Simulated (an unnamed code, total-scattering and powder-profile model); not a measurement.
# NiSn5: what the settings do to G(r)

Space group Cm (no. 8), a = 11.7685 Å, b = 3.2135 Å, c = 8.1229 Å, β = 114.97°.

```csv
site,atom,x,y,z
2a,Sn,0.1933,1/2,0.9367
2a,Sn,0.3612,0,0.7226
2a,Sn,0.0289,0,0.5085
2a,Sn,0.7342,0,0.3491
2a,Sn,0.9879,0,0.0961
2a,Ni,0.8610,1/2,0.2226
```

The structure is made up (other elements in a known structure type) and was relaxed with DFT (PBEsol) in that symmetry; it need not be stable.

Simulated PDF in the usual small-box form: Gaussian pair peaks weighted by bi bj/⟨b⟩² (atomic numbers for X-rays), the baseline −4πρ₀r, resolution damping and a Fourier cut at Qmax. Base settings: X-ray weights (bi = Z), Uiso Sn 0.006, Ni 0.0065 Å², Qmax 20 Å⁻¹, Qdamp 0.04 Å⁻¹, Qbroad 0.017 Å⁻¹, δ₂ 2 Å², r up to 10.0 Å.

Maxima of clear prominence from the shortest distance on (24 at most), r in Å (G in Å⁻²): 2.77 (0.6), 3.19 (5.4), 3.56 (3.0), 4.52 (0.3), 5.25 (0.1), 6.06 (3.7), 7.16 (0.0), 7.60 (2.3), 8.63 (0.7).

Change: the Sn site 4 moved by 0.0743 Å.

Maxima: 2.77 (0.8), 3.19 (5.3), 3.55 (3.0), 4.00 (-1.4), 4.53 (0.4), 6.08 (3.5), 7.61 (2.1), 8.60 (0.7), 9.50 (-0.4). Against the base, the maximum nearest 2.77 Å goes from 0.6 to 0.8 Å⁻² (shells may merge or split there), the r.m.s. of G beyond 7.0 Å goes from 0.82 to 0.82 and the largest change of G is -0.4 Å⁻², at 6.0 Å. Distances to the moved atoms change, so their peaks shift or split.

Measured cost: 12 min on 4 threads of Arm Neoverse V1, shared host (unnamed code, cell relaxation, PBEsol, spin-polarised, NiSn5, 6 atoms, k-mesh 8×8×4, cutoff 420 eV).

[Logs are printed without paths, hosts, clocks, repeated set-up lines and the standing remarks that a program may print on its own settings, such as how far it seeks lower states.]

[A formula made up here can match a known compound.]
